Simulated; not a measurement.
# 1T-TiS2 zigzag nanoribbon, bare edges (84 atoms): cost and accuracy of settings

Aim: see how far forces and energy of 1T-TiS2 zigzag nanoribbon, bare edges (84 atoms) move when the settings change, and what each change costs. A setting counts as converged where the r.m.s. difference of forces stays under 1 % of the r.m.s. force.

Calculated with an electronic-structure code; Kohn-Sham DFT, PBE, PAW (set soft_2), plane waves.

## Step 1: The structure

The cell holds 84 atoms: 30 Ti and 54 S. Its edges and angles: a = 10.230 Å, b = 38.578 Å, c = 14.860 Å, α = 90.0°, β = 90.0°, γ = 90.0°. It derives from TiS2 (1T-TiS2). 1T-TiS2 (a = 3.41 Å), rectangular cell with x along the zigzag direction; strip nominally 27 Å wide, 3 periods, 12 Å of vacuum; not relaxed, displaced by a Gaussian of 0.02 Å. Vacuum lies along b and c. The structure repeats along a.

Limits known from the start: Beside vacuum, support functions can miss their usual error bounds without a warning. The main run has no spin polarisation, so moments on Ti can't form in it, and no Hubbard term. Sampling is at Γ alone, for a cell whose periodic width is 10 Å.

## Step 2: Plane-wave single point

The first run fixes the reference, at a cutoff of 420 eV.

The input, input.yaml:

```yaml
crystal:
  lattice:
    - [10.23, 0.0, 0.0]
    - [0.0, 38.57832, 0.0]
    - [0.0, 0.0, 14.86]
  atoms:
    - { symbol: Ti, position: [0.00048, 0.15591, 0.49998] }
    - { symbol: S, position: [0.00274, 0.20622, 0.59595] }
    - { symbol: S, position: [0.16348, 0.18045, 0.40503] }
    - { symbol: Ti, position: [0.16964, 0.23217, 0.50124] }
    - { symbol: S, position: [0.16968, 0.28346, 0.59628] }
    - { symbol: S, position: [0.00041, 0.25735, 0.40501] }
    - { symbol: Ti, position: [0.99947, 0.30876, 0.49967] }
    - { symbol: S, position: [0.9994, 0.3599, 0.59481] }
    - { symbol: S, position: [0.1663, 0.33431, 0.40304] }
    - { symbol: Ti, position: [0.16889, 0.38561, 0.50025] }
    - { symbol: S, position: [0.1674, 0.43561, 0.59408] }
    - { symbol: S, position: [0.99941, 0.41149, 0.40559] }
    - { symbol: Ti, position: [0.00115, 0.46229, 0.50025] }
    - { symbol: S, position: [0.99744, 0.51269, 0.59695] }
    - { symbol: S, position: [0.16591, 0.48705, 0.40657] }
    - { symbol: Ti, position: [0.16682, 0.53866, 0.4994] }
    - { symbol: S, position: [0.16713, 0.58991, 0.59599] }
    - { symbol: S, position: [0.99594, 0.56397, 0.40268] }
    - { symbol: Ti, position: [0.00125, 0.6152, 0.49752] }
    - { symbol: S, position: [0.99831, 0.66553, 0.59428] }
    - { symbol: S, position: [0.16838, 0.64035, 0.40351] }
    - { symbol: Ti, position: [0.16473, 0.69145, 0.49876] }
    - { symbol: S, position: [0.16754, 0.74181, 0.5945] }
    - { symbol: S, position: [0.00053, 0.71648, 0.40425] }
    - { symbol: Ti, position: [0.99854, 0.76844, 0.50078] }
    - { symbol: S, position: [0.99876, 0.81982, 0.59633] }
    - { symbol: S, position: [0.16449, 0.79288, 0.40394] }
    - { symbol: Ti, position: [0.16315, 0.84443, 0.49971] }
    - { symbol: Ti, position: [0.32925, 0.15614, 0.50074] }
    - { symbol: S, position: [0.33184, 0.20741, 0.5951] }
    - { symbol: S, position: [0.50138, 0.17971, 0.40356] }
    - { symbol: Ti, position: [0.50061, 0.23179, 0.49839] }
    - { symbol: S, position: [0.5019, 0.28346, 0.59635] }
    - { symbol: S, position: [0.33318, 0.25714, 0.40067] }
    - { symbol: Ti, position: [0.33636, 0.30893, 0.49963] }
    - { symbol: S, position: [0.3327, 0.36031, 0.59549] }
    - { symbol: S, position: [0.50154, 0.33435, 0.40487] }
    - { symbol: Ti, position: [0.49906, 0.38453, 0.50152] }
    - { symbol: S, position: [0.49832, 0.43684, 0.59861] }
    - { symbol: S, position: [0.3327, 0.41066, 0.40622] }
    - { symbol: Ti, position: [0.3365, 0.46135, 0.50184] }
    - { symbol: S, position: [0.33362, 0.51205, 0.5969] }
    - { symbol: S, position: [0.49614, 0.48691, 0.40198] }
    - { symbol: Ti, position: [0.50023, 0.53786, 0.50087] }
    - { symbol: S, position: [0.5007, 0.58956, 0.59772] }
    - { symbol: S, position: [0.33348, 0.56473, 0.40473] }
    - { symbol: Ti, position: [0.3317, 0.61476, 0.50055] }
    - { symbol: S, position: [0.33397, 0.6656, 0.59743] }
    - { symbol: S, position: [0.49558, 0.64065, 0.40456] }
    - { symbol: Ti, position: [0.50093, 0.69212, 0.50139] }
    - { symbol: S, position: [0.50087, 0.74223, 0.5949] }
    - { symbol: S, position: [0.33383, 0.71709, 0.40388] }
    - { symbol: Ti, position: [0.3329, 0.76773, 0.5026] }
    - { symbol: S, position: [0.33073, 0.81927, 0.59734] }
    - { symbol: S, position: [0.50021, 0.79335, 0.40413] }
    - { symbol: Ti, position: [0.49917, 0.84455, 0.49867] }
    - { symbol: Ti, position: [0.66665, 0.15531, 0.50085] }
    - { symbol: S, position: [0.66608, 0.20709, 0.59491] }
    - { symbol: S, position: [0.83366, 0.18164, 0.40436] }
    - { symbol: Ti, position: [0.83612, 0.23192, 0.50323] }
    - { symbol: S, position: [0.83416, 0.28324, 0.5959] }
    - { symbol: S, position: [0.66429, 0.25776, 0.40334] }
    - { symbol: Ti, position: [0.6664, 0.30886, 0.50232] }
    - { symbol: S, position: [0.66597, 0.35945, 0.59719] }
    - { symbol: S, position: [0.83399, 0.33351, 0.40527] }
    - { symbol: Ti, position: [0.83034, 0.38531, 0.50065] }
    - { symbol: S, position: [0.8369, 0.4372, 0.59544] }
    - { symbol: S, position: [0.66877, 0.41045, 0.4024] }
    - { symbol: Ti, position: [0.66957, 0.46179, 0.49873] }
    - { symbol: S, position: [0.66749, 0.51187, 0.59432] }
    - { symbol: S, position: [0.83167, 0.48779, 0.40407] }
    - { symbol: Ti, position: [0.83245, 0.5378, 0.50016] }
    - { symbol: S, position: [0.83356, 0.58934, 0.5958] }
    - { symbol: S, position: [0.66944, 0.56422, 0.40192] }
    - { symbol: Ti, position: [0.66598, 0.61537, 0.50107] }
    - { symbol: S, position: [0.66687, 0.66567, 0.59471] }
    - { symbol: S, position: [0.83674, 0.64042, 0.40217] }
    - { symbol: Ti, position: [0.83172, 0.69067, 0.50278] }
    - { symbol: S, position: [0.83123, 0.74181, 0.59515] }
    - { symbol: S, position: [0.66707, 0.71621, 0.40203] }
    - { symbol: Ti, position: [0.66793, 0.7676, 0.49832] }
    - { symbol: S, position: [0.6685, 0.81919, 0.59726] }
    - { symbol: S, position: [0.83255, 0.79415, 0.40311] }
    - { symbol: Ti, position: [0.83262, 0.84478, 0.50087] }
kpoints:
  mp_grid: { grid: [1, 1, 1] }
hamiltonian:
  xc: pbe
scf:
  occupations: { method: gaussian, width: 0.05 }
output:
  forces: true
  populations: true
  dos:
    method: { smearing: { sigma: 0.15 } }
    de: 0.1
    projected: { site_lists: { S: [S], Ti: [Ti] } }
  eigenvalues: true
  write_density: true
  write_potential: true
  volumetric_format: npy
```

Run with:

```
dft run input.yaml --threads 8 --pin off --max-ram 15872MiB --backend cpu --events-out ev --progress --plain --runs-dir out
```

Numbers of over 12 decimals in the logs are rounded to 6 here.

The log of the run:

```text
Engine: dft, aarch64-unknown-linux-gnu
Pseudopotentials: kind: paw
Pseudopotential: Ti, paw, valence charge 12, recommended cutoff 420 eV (normal), Ti.paw
Pseudopotential: S, paw, valence charge 6, recommended cutoff 420 eV (normal), S.paw
Functional definition: PBE
  parameter kappa = 0.804
  parameter beta = 0.066725
  exchange = pbe_x(kappa = kappa, mu = beta*pi^2/3)
  correlation = pbe_c(beta = beta)
Crystal: 84 atoms, lattice volume = 5864.591 Å³
Basis set: ecut = 420 eV, 114491 PW (Γ), exchange–correlation on 144×540×200 points (8 copies of the dense FFT grid, shifted against one another)
Bands: 426, of which v1, the nominal top of the filled ones, is band 342 counted from 1 (341 counted from 0)
Symmetry: 1 space group operations
Space group: P1 (ITA 1), of the structure as read, at distance tolerance 1.8e-4 Å
k-points: 1
Non-local potential: Ti, projectors of the file, l = 0: 3, l = 1: 2, l = 2: 3, l = 3: 1
Non-local potential: S, projectors of the file, l = 0: 2, l = 1: 2, l = 2: 2
PAW form: soft (Blöchl's): semilocal exchange-correlation on the pseudo side does not see the compensation charge
PAW one-centre angular grid: Ti, 590 points (default); XC on 64 Gauss nodes
PAW one-centre angular grid: S, 110 points (default); XC on 64 Gauss nodes
Initial density: superposition of atomic densities (neutral atoms: chi_scale 0, normalization atom), corrected by the library's trained network
Initial wavefunctions: pseudopotential atomic-orbital guess
Functional: x = pbe(κ = 0.804, μ = 0.219515), c = pbe(β = 0.066725)
SCF iter   1: F=—  HF=-123793.669789 eV  |F-HF|=—  |Δ(HF+E_count)|=         —  Δρ=7.51e-3  dr2=1.35e1  ethr=1.77e-3  ⟨swp⟩=8.0  Hψ=2040  notcnv=0
preconditioner: auto → LDOS  [insulator: Δε(μ)=0.131 eV  Ē_g=6.192 eV  σ=0.050 eV  W_gap=0.93  n_scr=684 (ndim 8)  ℏωp=10.2 eV  f_vac=0.667  D(μ)=15.65/eV (n_scr^D=28)  ε∞_Penn≈3.7  β→1.0]
SCF iter   2: F=—  HF=-123793.992167 eV  |F-HF|=—  |Δ(HF+E_count)|=   3.22e-1  Δρ=9.18e-3  dr2=1.20e1  ethr=1.77e-3  ⟨swp⟩=2.0  Hψ=507  notcnv=0  defer=61
SCF iter   3: F=—  HF=-123793.324179 eV  |F-HF|=—  |Δ(HF+E_count)|=   6.68e-1  Δρ=2.41e-3  dr2=6.70e-1  ethr=1.75e-3  ⟨swp⟩=2.0  Hψ=395  notcnv=0  defer=61
SCF iter   4: F=—  HF=-123793.360518 eV  |F-HF|=—  |Δ(HF+E_count)|=   3.63e-2  Δρ=2.48e-3  dr2=1.04e0  ethr=9.80e-5  ⟨swp⟩=2.0  Hψ=723  notcnv=0  defer=61
SCF iter   5: F=—  HF=-123793.318286 eV  |F-HF|=—  |Δ(HF+E_count)|=   4.22e-2  Δρ=9.50e-4  dr2=1.21e-1  ethr=9.80e-5  ⟨swp⟩=2.0  Hψ=493  notcnv=0  defer=61
SCF iter   6: F=—  HF=-123793.313567 eV  |F-HF|=—  |Δ(HF+E_count)|=   4.72e-3  Δρ=4.44e-4  dr2=1.03e-2  ethr=1.78e-5  ⟨swp⟩=2.0  Hψ=372  notcnv=0  defer=61
SCF iter   7: F=—  HF=-123793.313388 eV  |F-HF|=—  |Δ(HF+E_count)|=   1.79e-4  Δρ=1.95e-4  dr2=5.77e-3  ethr=1.50e-6  ⟨swp⟩=2.0  Hψ=738  notcnv=0  defer=56
SCF iter   8: F=—  HF=-123793.313682 eV  |F-HF|=—  |Δ(HF+E_count)|=   2.94e-4  Δρ=1.51e-4  dr2=2.59e-3  ethr=8.44e-7  ⟨swp⟩=2.0  Hψ=684  notcnv=0  defer=56
SCF iter   9: F=—  HF=-123793.313629 eV  |F-HF|=—  |Δ(HF+E_count)|=   5.32e-5  Δρ=9.85e-5  dr2=6.30e-4  ethr=3.79e-7  ⟨swp⟩=2.0  Hψ=684  notcnv=0  defer=56
SCF iter  10: F=—  HF=-123793.313619 eV  |F-HF|=—  |Δ(HF+E_count)|=   1.04e-5  Δρ=2.96e-5  dr2=5.78e-5  ethr=9.22e-8  ⟨swp⟩=2.0  Hψ=383  notcnv=0  defer=56
SCF iter  11: F=—  HF=-123793.314443 eV  |F-HF|=—  |Δ(HF+E_count)|=   8.25e-4  Δρ=7.19e-6  dr2=5.95e-6  ethr=8.45e-9  ⟨swp⟩=3.0  Hψ=712  notcnv=0  defer=56
SCF iter  12: F=—  HF=-123793.314447 eV  |F-HF|=—  |Δ(HF+E_count)|=   3.50e-6  Δρ=3.99e-6  dr2=1.41e-6  ethr=8.70e-10  ⟨swp⟩=2.0  Hψ=479  notcnv=0  defer=56
SCF iter  13: F=—  HF=-123793.314448 eV  |F-HF|=—  |Δ(HF+E_count)|=   1.29e-6  Δρ=2.53e-6  dr2=6.31e-7  ethr=2.07e-10  ⟨swp⟩=2.0  Hψ=543  notcnv=0  defer=56
SCF iter  14: F=-123793.314448 eV  HF=-123793.314448 eV  |F-HF|=6.33e-8  |Δ(HF+E_count)|=   7.49e-8  Δρ=7.90e-7  dr2=6.89e-8  ethr=1.46e-11  ⟨swp⟩=18.0  Hψ=3629  notcnv=0
SCF 1 converged in 14 iterations: F = -123793.314448 eV  dr2 = 6.89e-8
  greatest PAW one-centre occupation: 0.999 electrons in one spin orbital (limit 2), on the Ti atom at site 71 (counted from 0), in its partial waves of l = 0
WARN: The output density's exchange-correlation potential varies sharply where the density is thin. Do not read a vacuum level from v_tot or v_xc, or from such a field of the output density. On a cell that repeats whose density bears no net charge and no dipole along the vacuum's axis use v_es (v_loc + v_h of the components); [...]
SCF converged after 14 iterations
Free energy (F): -123793.314448 eV
Harris-Foulkes:  -123793.314448 eV  (|F-HF|=6.33e-8)
Internal energy: -123793.252043 eV  (E = F + TS)
E sigma→0 (E₀):  -123793.283245 eV
Entropy (-TS):   -0.062406 eV (-0.743 meV/atom)
Fermi energy:    -1.195186 eV
--- Per-component energies (eV) ---
  E_band       = -12702.614244
  E_kinetic    = 13889.662206
  E_local      = -352225.711066  (includes V_loc(G=0)·N_el)
  E_nonlocal   = 1737.724415
  E_hartree    = 168805.424631
  E_xc         = -8163.736101
  E_vxc        = -8371.484808  (∫ρ·V_xc dr)
  E_paw        = -63814.082514  (= ΣΔE_a)
  E_vpaw       = -5343.627803  (= ΣTr[D̂ρ^β])
  E_aug_tail   = 0.004000  (compensation charges beyond the density's cutoff)
  E_ewald      = 115977.462387
  E_smearing   = -0.062406  (= −TS)
  E_closure    = -0.000000  (closes the sum)
  Σ components = -123793.314448   (vs F -123793.314448, Δ=0.00e0)
--- Forces (eV/Å), atoms counted from 1 ---
  atom   1  Ti    -0.15674336     2.68746449    -0.44598711
  atom   2  S     -0.11174595    -1.66079565     0.07179500
  atom   3  S      0.16365123    -1.47878314     0.61756894
  atom   4  Ti    -0.08673332     1.37622992    -0.30471868
  atom   5  S     -0.02645905    -0.42713439    -0.10496006
  atom   6  S     -0.06123887    -0.26146136    -0.03643270
  atom   7  Ti     0.20853773     0.38788866    -0.09047889
  atom   8  S      0.05113600    -0.21169151    -0.00069977
  atom   9  S      0.11272922    -0.20154305     0.23812955
  atom  10  Ti    -0.44858083     0.00388718    -0.22529199
  atom  11  S     -0.20366113     0.10114302     0.27515506
  atom  12  S      0.01353292    -0.20505873    -0.00866482
  atom  13  Ti     0.20741138    -0.07428238    -0.08001388
  atom  14  S      0.25601199     0.15832325    -0.15835705
[...]
atom  83  S      0.03250634     1.59211616     0.27771336
  atom  84  Ti    -0.05222116    -2.84230260     0.43188040
  max |Σ_I F_I| component: 1.46e-4 eV/Å
--- Band table (eV) ---
  k-point 0: bands = ["-58.9961", "-58.9801", "-58.9785", "-58.9505", [... 410 levels ...], "0.3752", "0.3937", "0.4020", "0.4532", "0.4597", "0.4993", "0.5096", "0.5251", "0.5352", "0.5357", "0.5441", "0.5549"]
--- Löwdin populations: 84 sites ---
  site symbol       q [e]
     0     Ti     11.3710
     1      S      6.3701
     2      S      6.3298
[...]
83     Ti     11.3580
  spilling = 0.006747 (of n_electrons = 684.000000)
```

It took 53 s on 8 threads of Arm Neoverse V2, shared host; peak memory 6.7 GiB; 6.8 min of CPU time.

The column dr2 measures how far the density is from self-consistency, as an energy; F and HF (Harris–Foulkes) agree once it is small.

The program notes that the exchange-correlation potential is rough where the density is thin.

The run gave:

```yaml
free_energy: -123793.3144 eV
free_energy_per_atom: -1473.7299 eV/atom
scf_cycles: 14
r_m_s_force_component: 0.6509 eV/Å
longest_force: 3.073 eV/Å
fermi_energy: -1.195 eV
levels_partly_filled_by_over_2_per_cent: 7
spilling_of_the_projection: 0.006747
```

The r.m.s. force component of 0.65 eV/Å sets the scale for the differences below.

## Step 3: Accuracy low

The program's preset is set to low. The cutoff stays at 420 eV, so this doesn't test the plane-wave basis.

input.yaml, the sections that differ from step 2:

```yaml
output:
  forces: true
  populations: intrinsic
  dos:
    method: { smearing: { sigma: 0.08 } }
    de: 0.1
    projected: { site_lists: { S: [S], Ti: [Ti] } }
  eigenvalues: true
accuracy: low
# crystal, kpoints, hamiltonian, scf: as in step 2
```

The log of the run:

```text
[...]
Crystal: 84 atoms, lattice volume = 5864.591 Å³
Basis set: ecut = 420 eV, 114491 PW (Γ), exchange–correlation on 144×540×200 points (8 copies of the dense FFT grid, shifted against one another)
Bands: 426, of which v1, the nominal top of the filled ones, is band 342 counted from 1 (341 counted from 0)
Symmetry: 1 space group operations
[...]
k-points: 1
[...]
SCF iter   1: F=—  HF=-123793.669789 eV  |F-HF|=—  |Δ(HF+E_count)|=         —  Δρ=7.51e-3  dr2=1.35e1  ethr=1.77e-3  ⟨swp⟩=8.0  Hψ=2040  notcnv=0
[...]
SCF iter  14: F=-123793.314448 eV  HF=-123793.314448 eV  |F-HF|=6.34e-8  |Δ(HF+E_count)|=   7.50e-8  Δρ=7.91e-7  dr2=6.89e-8  ethr=1.46e-11  ⟨swp⟩=13.0  Hψ=2130  notcnv=0
SCF 1 converged in 14 iterations: F = -123793.314448 eV  dr2 = 6.89e-8
[...]
SCF converged after 14 iterations
Free energy (F): -123793.314448 eV
[...]
Internal energy: -123793.252043 eV  (E = F + TS)
E sigma→0 (E₀):  -123793.283245 eV
Entropy (-TS):   -0.062406 eV (-0.743 meV/atom)
Fermi energy:    -1.195186 eV
[...]
--- Forces (eV/Å), atoms counted from 1 ---
  atom   1  Ti    -0.15674325     2.68746364    -0.44598663
  atom   2  S     -0.11174605    -1.66079509     0.07179248
  atom   3  S      0.16365110    -1.47878374     0.61756671
  atom   4  Ti    -0.08673322     1.37623013    -0.30471817
  atom   5  S     -0.02645889    -0.42713574    -0.10496110
  atom   6  S     -0.06123900    -0.26146167    -0.03643244
  atom   7  Ti     0.20853772     0.38788847    -0.09047876
  atom   8  S      0.05113598    -0.21169185    -0.00069851
  atom   9  S      0.11272969    -0.20154394     0.23812874
  atom  10  Ti    -0.44858060     0.00388717    -0.22529178
  atom  11  S     -0.20366057     0.10114352     0.27515620
  atom  12  S      0.01353259    -0.20505775    -0.00866614
  atom  13  Ti     0.20741126    -0.07428207    -0.08001372
  atom  14  S      0.25601177     0.15832241    -0.15835720
[...]
atom  83  S      0.03250588     1.59211524     0.27771570
  atom  84  Ti    -0.05222111    -2.84230230     0.43187969
  max |Σ_I F_I| component: 1.50e-4 eV/Å
--- Band table (eV) ---
[...]
--- intrinsic populations: 84 sites ---
  site symbol       q [e]
     0     Ti     11.4520
     1      S      6.4292
     2      S      6.3913
[...]
83     Ti     11.4393
  spilling = 0.000000 (of n_electrons = 684.000000)
```

The job ended after 53 s (8 threads; peak memory 6.6 GiB).

Forces differ from the reference by 0.001 meV/Å r.m.s., 1.0e-4 % of their size. The change had no effect here: energy, forces and cycles are those of the reference.

## Step 4: Cutoff 250 eV

The basis is cut, and this run measures the price in accuracy. It goes from 420 to 250 eV.

input.yaml, the sections that differ from step 3:

```yaml
output:
  forces: true
  populations: true
  dos:
    method: { smearing: { sigma: 0.1 } }
    de: 0.1
    projected: { site_lists: { S: [S], Ti: [Ti] } }
  eigenvalues: true
basis:
  ecutwfc: "250 eV"
# crystal, kpoints, hamiltonian, scf: as in step 3
# accuracy: removed
```

The log of the run:

```text
Warning: basis.ecutwfc = 250 eV is below the records' recommended 420 eV, and the density's cutoff is lower with it unless basis.ecutrho_ratio is high enough to keep the records' density cutoff: compare with a run at a higher cutoff
[...]
Crystal: 84 atoms, lattice volume = 5864.591 Å³
Basis set: ecut = 250 eV, 52659 PW (Γ), exchange–correlation on 108×400×160 points (8 copies of the dense FFT grid, shifted against one another)
Bands: 426, of which v1, the nominal top of the filled ones, is band 342 counted from 1 (341 counted from 0)
Symmetry: 1 space group operations
[...]
k-points: 1
[...]
SCF iter   1: F=—  HF=-123760.175955 eV  |F-HF|=—  |Δ(HF+E_count)|=         —  Δρ=1.22e-2  dr2=1.67e1  ethr=1.77e-3  ⟨swp⟩=7.0  Hψ=1729  notcnv=0
[...]
SCF iter  15: F=-123758.277289 eV  HF=-123758.277289 eV  |F-HF|=7.13e-9  |Δ(HF+E_count)|=   1.06e-7  Δρ=4.68e-7  dr2=2.02e-8  ethr=1.46e-11  ⟨swp⟩=14.0  Hψ=1689  notcnv=0
SCF 1 converged in 15 iterations: F = -123758.277289 eV  dr2 = 2.02e-8
[...]
SCF converged after 15 iterations
Free energy (F): -123758.277289 eV
[...]
Internal energy: -123758.211089 eV  (E = F + TS)
E sigma→0 (E₀):  -123758.244189 eV
Entropy (-TS):   -0.066200 eV (-0.788 meV/atom)
Fermi energy:    -1.220876 eV
[...]
--- Forces (eV/Å), atoms counted from 1 ---
  atom   1  Ti    -0.15480349     2.51398092    -0.39148969
  atom   2  S     -0.11225682    -1.66981688     0.16956765
  atom   3  S      0.16112312    -1.48011282     0.49577334
  atom   4  Ti    -0.07505571     1.36526848    -0.28459318
  atom   5  S     -0.02603455    -0.42124986    -0.00755336
  atom   6  S     -0.06345899    -0.26154517    -0.14335290
  atom   7  Ti     0.20790466     0.39148116    -0.10152687
  atom   8  S      0.05273276    -0.21237331     0.09545166
  atom   9  S      0.11279258    -0.20468307     0.14201708
  atom  10  Ti    -0.43596540     0.00847329    -0.22021058
  atom  11  S     -0.21139465     0.09411187     0.36885884
  atom  12  S      0.01306921    -0.20444464    -0.10698387
  atom  13  Ti     0.21187609    -0.06934824    -0.08037868
  atom  14  S      0.25760065     0.16031166    -0.05723861
[...]
atom  83  S      0.03332213     1.60391278     0.17623875
  atom  84  Ti    -0.06643549    -2.67237317     0.37533353
  max |Σ_I F_I| component: 6.01e-5 eV/Å
--- Band table (eV) ---
[...]
--- Löwdin populations: 84 sites ---
  site symbol       q [e]
     0     Ti     11.3873
     1      S      6.3630
     2      S      6.3230
[...]
83     Ti     11.3744
  spilling = 0.006480 (of n_electrons = 684.000000)
```

The job ended after 27 s (8 threads; peak memory 3.3 GiB; 3.5 min of CPU time).

The program notes that the cutoff lies under the one recommended for these potentials.

Forces differ from the reference by 55 meV/Å r.m.s., 8.4 % of their size, far over a tolerance of 1 %; the energy by +417 meV/atom. The setting is coarser than the default on purpose.

(Continued in part 2 of 2.)

[Logs are printed without paths, hosts, clocks, repeated set-up lines and the standing remarks that a program may print on its own settings, such as how far it seeks lower states.]

[Hosts, paths, dates, database ids (printed as entryN), source tags and the programs' standing remarks are cut or masked in the printed files.]
